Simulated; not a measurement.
# CsHfI3 (built on the sites of a database entry of CsSnBr3): heat capacity C_V against temperature, fitted and tested on a withheld row

System: CsHfI3 (built on the sites of a database entry of CsSnBr3), 1 Cs, 1 Hf and 3 I in the cell, space group Pm-3m. Cell as run: a = 5.845, b = 5.845, c = 5.845 Å, angles 90.0, 90.0, 90.0°, 5 atoms. From the study “CsHfI3 (built on the sites of a database entry of CsSnBr3): phonons and vibrational spectra”.

Method: DFT PBE, scalar-relativistic, plane waves, norm-conserving pseudopotentials. Settings shared by all rows: cutoff 1143 eV, 6×6×6 k-mesh, 2×2×2 q-mesh, Methfessel-Paxton occupations, smearing width 0.2 eV. The program's warnings: eigensolver not converged. Spin-orbit coupling is left out, which can matter for the heavy elements here. A phonon run warned that its eigensolver left some bands unconverged in a pass. The starting cell was built on a prototype and not taken from a measurement, so the phase need not exist. These are harmonic frequencies at zero temperature: anharmonic shifts, linewidths and thermal expansion are left out.

Harmonic thermodynamic functions per atom, from the density of states. Interpolated from a 2×2×2 q mesh.

Computed values, one withheld:

```csv
temperature (K),heat capacity C_V (J/mol-atom/K)
0,0.00
50,19.20
100,23.00
200,?
300,24.70
400,24.80
500,24.85
600,24.88
700,24.90
800,24.91
900,24.91
1000,24.92
```

**Question.** What heat capacity C_V should the row at temperature = 200 K hold? Fit a suitable law to the other rows.

**Law.** At high temperature the harmonic heat capacity approaches 3R as C_V = 3R (1 − Θ²/20T² + b/T⁴), a parabola in 1/T², with Θ the second-moment Debye temperature. Only rows above 0.85 × 3R are used. In symbols, C_V = c0 + c1 w + c2 w², w = 10⁴/T², with heat capacity C_V in J/mol-atom/K.

**Fit.** Least squares on 9 rows gives c0 = 24.9414, c1 = -2.2246 and c2 = 0.28315.

```csv
temperature (K),w,computed,fit,computed − fit
100,1,23.00,23.000,0.000
300,0.11111,24.70,24.698,0.002
400,0.0625,24.80,24.803,-0.003
500,0.04,24.85,24.853,-0.003
600,0.027778,24.88,24.880,0.000
700,0.020408,24.90,24.896,0.004
800,0.015625,24.91,24.907,0.003
900,0.012346,24.91,24.914,-0.004
1000,0.01,24.92,24.919,0.001
```

The intercept, 24.94, stands against 3R = 24.94 J/(mol K). From the linear term, Θ = √(−20 × 10⁴ c1 / c0) = 134 K.

**Prediction.** At temperature = 200 K, w = 0.25, so the law predicts 24.403 J/mol-atom/K. The computed value is 24.41 J/mol-atom/K, within one unit of its last digit of the prediction. The row lies between fitted rows, so this is an interpolation. The miss is of the size of the rounding of the printed values.

Cost of the run (DFPT phonons, PBE, CsHfI3, 5 atoms, k-mesh 6×6×6, cutoff 1143 eV, q-mesh 2×2×2): 17 min of wall time on 8 threads of Arm Neoverse V1, shared host.

[Logs are printed without paths, hosts, clocks, repeated set-up lines and the standing remarks that a program may print on its own settings, such as how far it seeks lower states.]

[Hosts, paths, dates, database ids (printed as entryN), source tags and the programs' standing remarks are cut or masked in the printed files.]
